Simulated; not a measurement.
## Amorphous As2Se3: valence band and core levels: cost of one run

DFT, PBEsol, plane-wave PAW, scalar-relativistic; PAW set soft_1. The cell holds 30 atoms.

Input file input.yaml:

```yaml
crystal:
  lattice:
    - [9.4267787381, 0.0, 0.0]
    - [0.0, 9.4267787381, 0.0]
    - [0.0, 0.0, 9.4267787381]
  atoms:
    - { symbol: As, position: [0.5381643515, 0.3432708698, 0.3690672398] }
    - { symbol: As, position: [0.3744967656, 0.9874449902, 0.6327562726] }
    - { symbol: As, position: [0.6743239305, 0.3299634554, 0.6799176612] }
[... 21 atom lines left out ...]
    - { symbol: Se, position: [0.4068181151, 0.1719382064, 0.1149877032] }
    - { symbol: Se, position: [0.0502774368, 0.3956044411, 0.7055540419] }
    - { symbol: Se, position: [0.8007569894, 0.2327376497, 0.0468598332] }
    - { symbol: Se, position: [0.346549719, 0.5793088767, 0.6494391724] }
    - { symbol: Se, position: [0.3008196212, 0.3557845645, 0.3182157357] }
    - { symbol: Se, position: [0.7972629091, 0.560031614, 0.3458615843] }
kpoints:
  mp_grid: { grid: [1, 1, 1] }
scf:
  occupations: { method: fermi_dirac, width: 0.1 }
  n_extra_bands: 21
hamiltonian:
  xc: pbesol
  pseudopotentials: { kind: paw, paw: { folder: soft_1 }, xc_functional: pbe }
output:
  forces: true
basis:
  ecutwfc: 320
relax:
  f_tol: 0.2
  max_steps: 25
```

On the command line:

```bash
dft run input.yaml --threads 8 --pin off --max-ram 23552MiB --backend cpu --events-out ev --progress --plain --runs-dir out
```

For reference, a run of the same kind (30 atoms, 8 k-points, 257 bands and 16,375 plane waves; 142 SCF cycles) took 5.6 min and 7 GiB on the same hardware.

What time and memory should one allow on 8 threads of Arm Neoverse V1, shared host?

A cutoff of 320 eV is a sphere of radius 9.2 Å⁻¹, so a cell of 838 Å³ holds about V·G³/6π² = 10,888 plane waves. At two electrons a band, the 468 electrons need 234 bands, and 21 more are carried. The run has 1 k-point, 255 bands and 11,019 plane waves. Taking the work of a cycle as k-points × spins × bands × plane waves, that is 0.083 times the reference, or 28 s at the reference's 142 cycles. The run needed 135 SCF cycles over 20 ionic steps, which makes it about 27 s. One copy of the wavefunctions takes 0.042 GiB at 16 bytes a coefficient, against 0.5 GiB in the reference; grids, projectors and work arrays come on top. Measured: about 36 s, with a peak of 0.83 GiB. The run took longer than this simple count says.

[Logs are printed without paths, hosts, clocks, repeated set-up lines and the standing remarks that a program may print on its own settings, such as how far it seeks lower states.]

[Hosts, paths, dates, database ids (printed as entryN), source tags and the programs' standing remarks are cut or masked in the printed files.]

[Maps of the electrostatic potential energy from the program leave out the sawtooth potential of an applied field or a dipole correction, so their vacuum need not be flat; work functions include it.]
